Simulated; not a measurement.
# A ladder of settings on glassy 66SiO2-6Al2O3-14Na2O-14Li2O (mol %) (109 atoms), part 2 of 2

One fixed geometry of glassy 66SiO2-6Al2O3-14Na2O-14Li2O (mol %) (109 atoms) is solved on a ladder of settings. A setting counts as converged where the r.m.s. difference of forces stays under 1 % of the r.m.s. force.

Kohn-Sham DFT, PBE, PAW (set soft_2), plane waves.

The cell: 23 Si, 4 Al, 10 Na, 10 Li and 62 O. The quench rate of 50 K/ps is orders of magnitude faster than experiment. The network of bonds at the start is that of the classical potential that made the cell. The Brillouin zone is sampled at Γ only, in a cell whose shortest periodic width is 11 Å.

So far. Step 3 (Cutoff 200 eV): Forces differ from the reference by 246 meV/Å r.m.s., 28 % of their size, far over a tolerance of 1 %; the energy by +4098 meV/atom, the pressure by +1.2 GPa and the gap by -0.35 eV. The setting is coarser than the default on purpose. Step 4 (Functional r2SCAN (500 eV)): Forces differ from the reference by 134 meV/Å r.m.s., 15 % of their size; the pressure by -4.5 GPa and the gap by +0.51 eV.

### Step 5. Functional revPBE

This functional strengthens the gradient correction of exchange, which tends to weaken binding against PBE.

This step: Kohn-Sham DFT, revPBE, PAW (set soft_2), plane waves.

Input file input.yaml:

```yaml
crystal:
  lattice:
    - [11.07229, 0.0, 0.0]
    - [0.0, 11.07229, 0.0]
    - [0.0, 0.0, 11.07229]
  atoms:
    [... the 109 atom lines of step 2 ...]
kpoints:
  mp_grid: { grid: [1, 1, 1] }
hamiltonian:
  xc: revpbe
scf:
  occupations: { method: fermi_dirac, width: 0.05 }
output:
  forces: true
  stress: true
  populations: true
  dos:
    method: { smearing: { sigma: 0.1 } }
    de: 0.1
    projected: { site_lists: { Al: [Al], Li: [Li], Na: [Na], O: [O], Si: [Si] } }
  eigenvalues: true
```

On the command line:

```bash
> dft run input.yaml --threads 4 --pin off --max-ram 8192MiB --backend cpu --events-out ev --progress --plain --runs-dir out
```

Numbers of over 12 decimals in the logs are rounded to 6 here.

Output:

```text
[...]
Crystal: 109 atoms, lattice volume = 1357.414 Å³
Basis set: ecut = 420 eV, 26745 PW (Γ), exchange–correlation on 150×150×150 points (8 copies of the dense FFT grid, shifted against one another)
Bands: 407, of which v1, the nominal top of the filled ones, is band 298 counted from 1 (297 counted from 0)
Symmetry: 1 space group operations
[...]
k-points: 1
[...]
SCF iter   1: F=—  HF=-69142.679839 eV  |F-HF|=—  |Δ(HF+E_count)|=         —  Δρ=3.80e-3  dr2=2.36e-1  ethr=1.77e-3  ⟨swp⟩=5.0  Hψ=1703  notcnv=0  defer=98
[...]
SCF iter   8: F=—  HF=-69142.645897 eV  |F-HF|=—  |Δ(HF+E_count)|=   4.18e-6  Δρ=8.36e-6  dr2=8.01e-7  ethr=4.59e-10  ⟨swp⟩=2.0  Hψ=574  notcnv=0  defer=105
SCF iter   9: F=-69142.645897 eV  HF=-69142.645897 eV  |F-HF|=7.17e-8  |Δ(HF+E_count)|=   4.55e-7  Δρ=2.39e-6  dr2=7.74e-8  ethr=1.68e-11  ⟨swp⟩=14.0  Hψ=2651  notcnv=0
SCF 1 converged in 9 iterations: F = -69142.645897 eV  dr2 = 7.74e-8
[...]
SCF converged after 9 iterations
Free energy (F): -69142.645897 eV
[...]
Internal energy: -69142.645897 eV  (E = F + TS)
E sigma→0 (E₀):  -69142.645897 eV
Fermi energy:    6.204841 eV
[...]
Σ components = -69142.645897   (vs F -69142.645897, Δ=0.00e0)
--- Forces (eV/Å), atoms counted from 1 ---
  atom   1  Si     0.95307746    -0.21768793    -2.13617690
  atom   2  Si     0.07084415    -1.17229828     0.50247794
  atom   3  Si     1.62828557    -2.05084048     0.01280597
  atom   4  Si    -0.57569089     0.49123154     0.70570747
[...]
atom 109  O     -1.69186643    -1.32062330     1.65004393
  max |Σ_I F_I| component: 2.19e-4 eV/Å
--- Stress (GPa, compression-positive) ---
        9.297208       0.355566       0.018309
        0.355566      10.306121      -0.270027
        0.018305      -0.270028       6.489659
  P = ⅓ Tr σ = 8.6977 GPa (86.977 kbar)
--- Band table (eV) ---
[...]
--- Löwdin populations: 109 sites ---
  site symbol       q [e]
     0     Si      2.2464
     1     Si      2.2185
     2     Si      2.3257
[...]
108      O      6.9499
  spilling = 0.010772 (of n_electrons = 596.000000)
```

The job ended after 18 s (4 threads of Intel Xeon Platinum 8488C (Sapphire Rapids), shared host; peak memory 1.9 GiB).

Forces differ from the reference by 42 meV/Å r.m.s., 4.8 % of their size; the pressure by +2.5 GPa and the gap by +0.16 eV.

### Step 6. Cutoff 500 eV

The basis is enlarged, to see how much basis error the reference still holds. It goes from 420 to 500 eV.

This step: Kohn-Sham DFT, PBE, PAW (set soft_2), plane waves.

input.yaml, the sections that differ from step 5:

```yaml
hamiltonian:
  xc: pbe
output:
  forces: true
  stress: true
  populations: intrinsic
  dos:
    method: { smearing: { sigma: 0.08 } }
    de: 0.1
    projected: { site_lists: { Al: [Al], Li: [Li], Na: [Na], O: [O], Si: [Si] } }
  eigenvalues: true
basis:
  ecutwfc: "500 eV"
# crystal, kpoints, scf: as in step 5
```

Output:

```text
[...]
Crystal: 109 atoms, lattice volume = 1357.414 Å³
Basis set: ecut = 500 eV, 34457 PW (Γ), exchange–correlation on 162×162×162 points (8 copies of the dense FFT grid, shifted against one another)
Bands: 407, of which v1, the nominal top of the filled ones, is band 298 counted from 1 (297 counted from 0)
Symmetry: 1 space group operations
[...]
k-points: 1
[...]
SCF iter   1: F=—  HF=-68981.141785 eV  |F-HF|=—  |Δ(HF+E_count)|=         —  Δρ=2.19e-3  dr2=8.75e-2  ethr=1.77e-3  ⟨swp⟩=5.0  Hψ=1703  notcnv=0  defer=98
[...]
SCF iter   8: F=—  HF=-68981.134862 eV  |F-HF|=—  |Δ(HF+E_count)|=   1.17e-6  Δρ=6.27e-6  dr2=4.53e-7  ethr=2.79e-10  ⟨swp⟩=2.0  Hψ=604  notcnv=0  defer=99
SCF iter   9: F=-68981.134862 eV  HF=-68981.134862 eV  |F-HF|=9.09e-9  |Δ(HF+E_count)|=   7.67e-8  Δρ=2.04e-6  dr2=5.35e-8  ethr=1.68e-11  ⟨swp⟩=14.0  Hψ=2528  notcnv=0
SCF 1 converged in 9 iterations: F = -68981.134862 eV  dr2 = 5.35e-8
[...]
SCF converged after 9 iterations
Free energy (F): -68981.134862 eV
[...]
Internal energy: -68981.134862 eV  (E = F + TS)
E sigma→0 (E₀):  -68981.134862 eV
Fermi energy:    5.955931 eV
[...]
Σ components = -68981.134862   (vs F -68981.134862, Δ=0.00e0)
--- Forces (eV/Å), atoms counted from 1 ---
  atom   1  Si     0.94909008    -0.23312575    -2.10145550
  atom   2  Si     0.06461135    -1.14022342     0.49930990
  atom   3  Si     1.62169367    -2.03677562     0.03014685
  atom   4  Si    -0.57716218     0.49572754     0.70173791
[...]
atom 109  O     -1.61082378    -1.24882812     1.60514425
  max |Σ_I F_I| component: 8.17e-5 eV/Å
--- Stress (GPa, compression-positive) ---
        6.759409       0.347479       0.020220
        0.347480       7.776607      -0.249301
        0.020218      -0.249302       3.969069
  P = ⅓ Tr σ = 6.1684 GPa (61.684 kbar)
--- Band table (eV) ---
[...]
--- intrinsic populations: 109 sites ---
  site symbol       q [e]
     0     Si      2.2764
     1     Si      2.2505
     2     Si      2.3534
[...]
108      O      7.0523
  spilling = 0.000000 (of n_electrons = 596.000000)
```

The job ended after 22 s (4 threads; peak memory 2.4 GiB).

Forces differ from the reference by 0.45 meV/Å r.m.s., 0.052 % of their size, well within a tolerance of 1 %; the energy by -2.6 meV/atom.

### Step 7. What each setting buys

Each row is set against the plane-wave reference (Kohn-Sham DFT, PBE, PAW (set soft_2), plane waves; r.m.s. force component 0.875 eV/Å). Energies are set beside the reference only for runs with its functional, potentials and electron count. The program adds a Pulay correction for the finite basis to its stress, so pressure follows the cutoff otherwise than in a code without one. Times are for 4 threads of Intel Xeon Platinum 8488C (Sapphire Rapids), shared host. The reference's time includes grids, which some other runs skip.

```tsv
run	Δ force, r.m.s. (meV/Å)	share of r.m.s. force (%)	Δ energy (meV/atom)	Δ pressure (GPa)	Δ gap (eV)	cycles	time	host memory (GiB)
reference	-	-	-	-	-	9	17 s	1.9
cutoff 200 eV	246	28.1	4098	1.23	-0.352	11	7.2 s	0.93
functional r2SCAN (500 eV)	134	15.4	-	-4.46	0.512	9	39 s	3.7
functional revPBE	41.8	4.78	-	2.54	0.163	9	18 s	1.9
cutoff 500 eV	0.453	0.0517	-2.60	0.0082	8.0e-4	9	22 s	2.4
```

### Step 8. What the reference run shows

With the settings judged, the reference run is read for its physics.

Length of the force by element:

```tsv
element	coordination	atoms	mean length of the force (eV/Å)	spread	least	most
Al	all	4	1.41	0.494	0.758	2.11
Li	all	10	0.820	0.296	0.293	1.22
Na	all	10	0.461	0.189	0.230	0.943
O	all	62	1.58	0.679	0.357	3.01
Si	all	23	1.30	0.583	0.501	2.60
```

Löwdin charges by element (they lack the spilled electrons, 0.059 e an atom on average):

```tsv
element	coordination	atoms	mean charge (e)	spread	least	most
Al	all	4	1.29	0.0434	1.22	1.34
Li	all	10	0.791	0.0148	0.77	0.819
Na	all	10	0.812	0.0169	0.780	0.836
O	all	62	-0.874	0.0872	-1.10	-0.766
Si	all	23	1.72	0.0445	1.61	1.78
```

States in the cell by windows of 1 eV, zero at the Fermi level; the larger projections on atomic orbitals stand beside the total:

```tsv
from (eV)	to (eV)	total	O p	Si p
-14	-13	0.0	0.0	0.0
-13	-12	4.0	2.7	0.2
-12	-11	11.2	7.6	0.6
-11	-10	12.2	8.5	1.1
-10	-9	20.6	15.2	2.9
-9	-8	26.1	20.2	4.4
-8	-7	23.1	18.3	2.4
-7	-6	52.5	44.0	3.8
-6	-5	60.0	53.4	2.5
-5	-4	74.0	68.9	1.7
-4	-3	63.3	60.2	1.0
-3	-2	21.0	20.2	0.3
-2	-1	4.0	3.8	0.1
-1	1	0.0	0.0	0.0
1	2	2.0	0.1	0.1
2	3	6.0	0.6	0.5
3	4	13.9	1.3	1.7
4	5	21.5	1.9	4.5
```

Between -26 and -14 eV lie 184 more states.

The stored curve holds about 556 of the 596 electrons; the rest, give or take the few that broadening carries across the Fermi level, lie in deeper levels below its range.

The levels nearest the highest filled one (over half full), pooled over k-points and spins:

```tsv
level less the highest filled one (eV)	occupation
-1.31	2
-1.20	2
-1.06	2
-1.03	2
-0.224	2
0	2
2.46	0
3.55	0
3.73	0
4.01	0
4.31	0
4.48	0
```

Electrostatic potential energy in the bc plane at fractional x = 0.241, with atoms of Si and Al and Li and O within 0.2 Å of it. With pseudopotentials it is smooth inside the atoms' cores, unlike the true potential.

Values in eV, 13 rows by 16 columns, each cell a mean:
```
  8   6  -7   4   7   7   5   7   5 -12 -10   9   9   8   8   8
  7  -2 -31 -10  -6  -4  -5   7   7 -14 -14   4   1   5   7   7
  4   5   3  -9  -4  -8   6   9  10   9   7 -11 -20   3   8   7
  6   6   6   1  -4   2   8   9   8   8   8   4   1   7  -5 -11
  8   8   4   1   5   8   9   7  -2  -2   5   8   7   4 -18 -24
 10   4 -23 -31  -5   8   9   6  -9 -13   2   8   6   2   4   8
  9   3 -24 -33 -18  -8   9   8   5   3   5   6  -8  -5   8  10
  7   4   3   3 -23 -27   6   9   9   6 -10 -26 -14   2  10   9
 -6  -8   2   6 -11 -32 -15   6   9   6 -19 -38 -18   6   9   5
 -9 -10  -6 -22 -19 -35 -17   6   9   9   4  -2   2   8   9   5
  4   3   1 -19  -1   2   5   9  10  10  10   9   9   9   9   8
  7   7   6   6   7   8   9   9  10  10  10  10   9   8   8   8
  8   7   6   5   7   8   9   8   8  10  10  10   9   9   8   8
```
Columns run along b (11.1 Å; values clipped at the 3rd and 97th percentile), rows up along c (11.1 Å). Atoms in or near the plane, at fractional coordinates: Si at (0.34, 0.29), Si at (0.71, 0.36), Si at (0.19, 0.53), Al at (0.27, 0.81), Li at (0.75, 0.80), O at (0.94, 0.67), O at (0.31, 0.44), O at (0.62, 0.91).

Valence density in the bc plane at fractional x = 0.241, with atoms of Si and Al and Li and O within 0.2 Å of it. It is the smooth field of the valence electrons, not physical close to the nuclei.

Ten steps, logarithmic in the rise over the least value, from '0' (0.0 e/Å³) to '9' (6.5 e/Å³), each cell a mean:
```
0123543211233322346653100000000
0246886322456532468985210000000
0258997433567532368985210000000
0246775322455421235653454000000
1123443211233210112222798201111
2111122212221100000111576112333
4210112332211001111111111135786
5210123432110123332222211247998
4211234442100135554222111246897
2112234432100135664321112234554
1112322332110124543221123333221
1133422455431112333322246653110
1245444579863101234443467863100
1345433589974100134544456652100
1334322468753100123443244421001
2222222345543210012332233210012
3322344443223321012333444310113
3323468864234321001223454321123
2223589974333321000112344310012
1112367753211110000000122110001
0001234321000000000000000000000
0000011100000000000000000000000
0000000000000000000000000000000
0001111000011111122221000000000
```
Columns run along b (11.1 Å), rows up along c (11.1 Å). Atoms in or near the plane, at fractional coordinates: Si at (0.34, 0.29), Si at (0.71, 0.36), Si at (0.19, 0.53), Al at (0.27, 0.81), Li at (0.75, 0.80), O at (0.94, 0.67), O at (0.31, 0.44), O at (0.62, 0.91).

Forces differ by site in this geometry: O atoms with 5 neighbours bear 2.5 eV/Å on average, against 1.1 eV/Å for those with 2. Mean Löwdin charges: Al +1.29, Li +0.79, Na +0.81, O -0.87, Si +1.72 e (they miss 1.1 % of the electrons, so they add up to more than the cell's charge).

### Step 9. Distances and neighbours

Bonds and neighbours are counted at the geometry of the runs.

Density 2.50 g/cm³, 12.45 Å³ an atom.

g(r), total and by pair (bins of 0.2 Å):

```tsv
r (Å)	total	O-O	O-Si	O-Li	O-Na	O-Al	Si-Si
1.50	1.33	0.00	5.55	0.00	0.00	0.00	0.00
1.70	2.36	0.00	7.93	0.00	0.00	10.98	0.00
1.90	0.38	0.00	0.00	3.67	0.00	0.00	0.00
2.10	0.36	0.00	0.00	2.84	0.18	0.51	0.00
2.30	0.27	0.00	0.00	0.48	1.96	0.00	0.00
2.50	1.17	2.34	0.00	0.55	2.71	0.00	0.00
2.70	1.38	3.56	0.00	0.00	1.34	0.00	0.00
2.90	0.81	0.93	0.00	0.51	1.53	0.00	0.94
3.10	1.14	0.91	0.27	1.08	0.80	0.44	4.82
3.30	0.91	0.69	0.66	0.31	0.56	1.96	0.97
3.50	0.86	0.78	1.08	1.21	0.64	0.52	0.00
3.70	1.04	0.74	1.87	1.01	0.77	0.79	0.15
3.90	1.04	0.74	1.65	1.27	0.46	1.28	0.94
4.10	1.23	0.83	1.92	1.14	1.19	1.94	0.72
4.30	1.11	0.76	1.50	1.32	0.98	1.29	1.67
4.50	1.04	0.82	1.08	1.38	1.42	1.85	1.31
4.70	0.94	1.27	0.64	0.47	1.66	0.60	1.10
4.90	1.06	1.44	0.70	1.05	0.95	0.36	1.19
5.10	1.00	1.32	0.58	0.94	1.31	0.84	0.86
5.30	0.95	1.26	0.81	0.93	0.75	0.63	1.09
```

Bonds by pair of elements; cutoffs follow the first minimum of g(r), held within bounds set by covalent radii, and pairs that aren't listed don't count as bonded:

```tsv
pair A-B	cutoff (Å)	bonds	mean length (Å)	spread (Å)	shortest (Å)	B about A	A about B
O-Si	2.08	92	1.61	0.036	1.52	1.48	4
O-Li	2.38	32	2.02	0.102	1.90	0.516	3.2
O-Na	2.77	43	2.47	0.15	2.19	0.694	4.3
O-Al	2.19	16	1.75	0.088	1.67	0.258	4
```

The cutoffs for O-Li and O-Na fall short of the minimum of g(r), so counts run low and odd coordinations can be artefacts.

How many atoms have how many bonded neighbours:

```tsv
element	mean	2	3	4	5
Al	4	0	0	4	0
Li	3.2	0	8	2	0
Na	4.3	1	0	4	5
O	2.95	25	21	10	6
Si	4	0	0	23	0
```

Bond angles, per cent of each kind in bins of 5°:

```tsv
angle (°)	O-Si-O	O-Na-O	Na-O-Si	Li-O-Na	O-Li-O
55–60	0.0	1.3	0.0	0.0	0.0
60–65	0.0	6.7	0.0	2.7	0.0
65–70	0.0	2.7	0.0	21.6	0.0
70–75	0.0	4.0	0.0	8.1	2.8
75–80	0.0	4.0	2.1	10.8	0.0
80–85	0.0	12.0	2.1	16.2	0.0
85–90	0.0	2.7	2.1	2.7	0.0
90–95	0.0	1.3	17.0	2.7	5.6
95–100	1.5	5.3	12.8	8.1	8.3
100–105	25.4	10.7	4.3	0.0	16.7
105–110	28.3	8.0	6.4	0.0	11.1
110–115	29.0	13.3	19.1	2.7	19.4
115–120	13.8	4.0	10.6	2.7	5.6
120–125	1.5	1.3	2.1	2.7	11.1
125–130	0.0	4.0	0.0	0.0	8.3
130–135	0.7	5.3	0.0	2.7	5.6
135–140	0.0	1.3	8.5	0.0	0.0
140–145	0.0	1.3	4.3	5.4	2.8
145–150	0.0	2.7	0.0	10.8	2.8
150–155	0.0	1.3	0.0	0.0	0.0
155–160	0.0	1.3	2.1	0.0	0.0
160–165	0.0	2.7	2.1	0.0	0.0
165–170	0.0	1.3	4.3	0.0	0.0
170–175	0.0	1.3	0.0	0.0	0.0
```

Bond angles (no mean is given where the spread exceeds 20°):

```tsv
angle	count	mean (°)	spread (°)
O-Si-O	138	109	5.5
O-Na-O	75	-	-
Na-O-Si	47	-	-
Li-O-Na	37	-	-
O-Li-O	36	112	14.8
```

Oxygen atoms by the number of network formers (Si, P, Ge, B, Al, As, Ga) bound to them:

```tsv
network formers bound to O	O atoms	per cent
0	0	0
1	17	27.4
2	44	71
3	1	1.6
```

Network units: each former by its oxygen neighbours and how many of them bridge to another former:

```tsv
former	O neighbours	bridging O	atoms
Si	4	2	2
Si	4	3	12
Si	4	4	9
Al	4	3	1
Al	4	4	3
```

Bond length by coordination (bonds to H left out):

```tsv
element	coordination	atoms	mean bond length (Å)
Li	3	8	2.02
Li	4	2	2.03
Na	2	1	2.52
Na	4	4	2.45
Na	5	5	2.48
O	2	25	1.63
O	3	21	1.92
O	4	10	2.06
O	5	6	2.10
```

Rings of the network by King's shortest-path rule, up to 12 atoms, one path for each pair of neighbours; H, halogens, alkali and alkaline-earth atoms are left out, and the last column divides by all other atoms, bonded or not:

```tsv
ring size (atoms)	rings	per network atom
6	1	0.011
8	3	0.034
10	6	0.067
12	8	0.09
```

First main peaks of g(r), for some of the pairs, lie near 2.6 Å (O-O), 1.6 Å (O-Si), 2.0 Å (O-Li), 2.4 Å (O-Na), 1.7 Å (O-Al) and 3.1 Å (Si-Si). The O-Si-O angle averages 109° with a spread of 6°. 71 % of the oxygens bridge two formers (Si and Al) and 27 % are non-bridging; 2 % join three. The commonest Si unit has 4 oxygens, 3 of them shared with other formers (12 of 23 atoms). Rings of 12 atoms are the most common (44 % of those counted); sizes run from 6 to 12, where the search stops.

The surroundings of O69, which bears the longest force, nearest first, numbered as they follow in the input and with coordinates relative to it.

```tsv
atom	x	y	z	distance (Å)	bonds	Löwdin charge (e)	Fx	Fy	Fz (eV/Å)
O69	0.00	0.00	0.00	0.00	5	-1.04	2.47	1.57	0.72
Si18	-1.26	-0.73	-0.64	1.59	4	1.61	-0.14	0.62	1.07
Li38	0.43	0.26	1.89	1.95	4	0.77	-0.54	-0.64	0.13
Na36	0.45	0.93	-2.16	2.39	5	0.81	-0.33	-0.06	-0.26
Na30	1.99	-1.41	0.12	2.44	5	0.81	0.02	-0.12	0.33
O65	-0.60	-1.65	-1.82	2.53	3	-0.90	-0.09	-0.68	-1.68
Na31	1.95	1.60	0.30	2.54	5	0.79	0.24	-0.06	-0.28
O68	-2.13	0.47	-1.42	2.61	3	-0.82	0.36	-0.24	-1.49
O109	-2.18	-1.43	0.35	2.63	2	-0.94	-1.61	-1.25	1.60
```

The column of bonds counts only the pairs O-Si within 2.08 Å, O-Li within 2.38 Å, O-Na within 2.77 Å, O-Al within 2.19 Å; other neighbours, such as metal atoms beside each other in a compound, aren't counted, and periodic images can show an atom twice.

### Step 10. Summary of results

```
free energy per atom                             : -632.8518 eV/atom
pressure                                         : 6.16 GPa
r.m.s. force component                           : 0.8748 eV/Å
gap (highest filled to lowest empty level) : 2.457 eV
wall time of the 5 DFT runs                      : 1.7 min
```

What this shows: Tightening the reference moves its forces by 0.052 % with a cutoff of 500 eV, within the tolerance. No finished run tests a denser k-mesh on its own, so convergence there is open. Of the other numerical variants, cutoff 200 eV (28 %) lies over 1 %. Among the changes of functional, dispersion, potentials or spin set against this reference, functional r2SCAN (500 eV) moves the forces most, by 134 meV/Å r.m.s. (15 %).

The highest filled and lowest empty levels differ by 2.46 eV (at Γ alone); a semilocal functional tends to put such gaps too low. In a disordered cell it changes from sample to sample, and tail or defect levels can set it. Forces differ by site in this geometry: O atoms with 5 neighbours bear 2.5 eV/Å on average, against 1.1 eV/Å for those with 2. 71 % of the oxygens bridge two formers (Si and Al) and 27 % are non-bridging; 2 % join three.

**Limits.** The geometry was minimised with a classical potential after classical dynamics and isn't relaxed at this level: its force components are 0.87 eV/Å r.m.s. The stress is far from hydrostatic: its diagonal is 6.8, 7.8, 4.0 GPa, compression counted positive. The pressure of 6.2 GPa belongs to a cell and atoms that aren't relaxed at this level.

[Logs are printed without paths, hosts, clocks, repeated set-up lines and the standing remarks that a program may print on its own settings, such as how far it seeks lower states.]

[Hosts, paths, dates, database ids (printed as entryN), source tags and the programs' standing remarks are cut or masked in the printed files.]
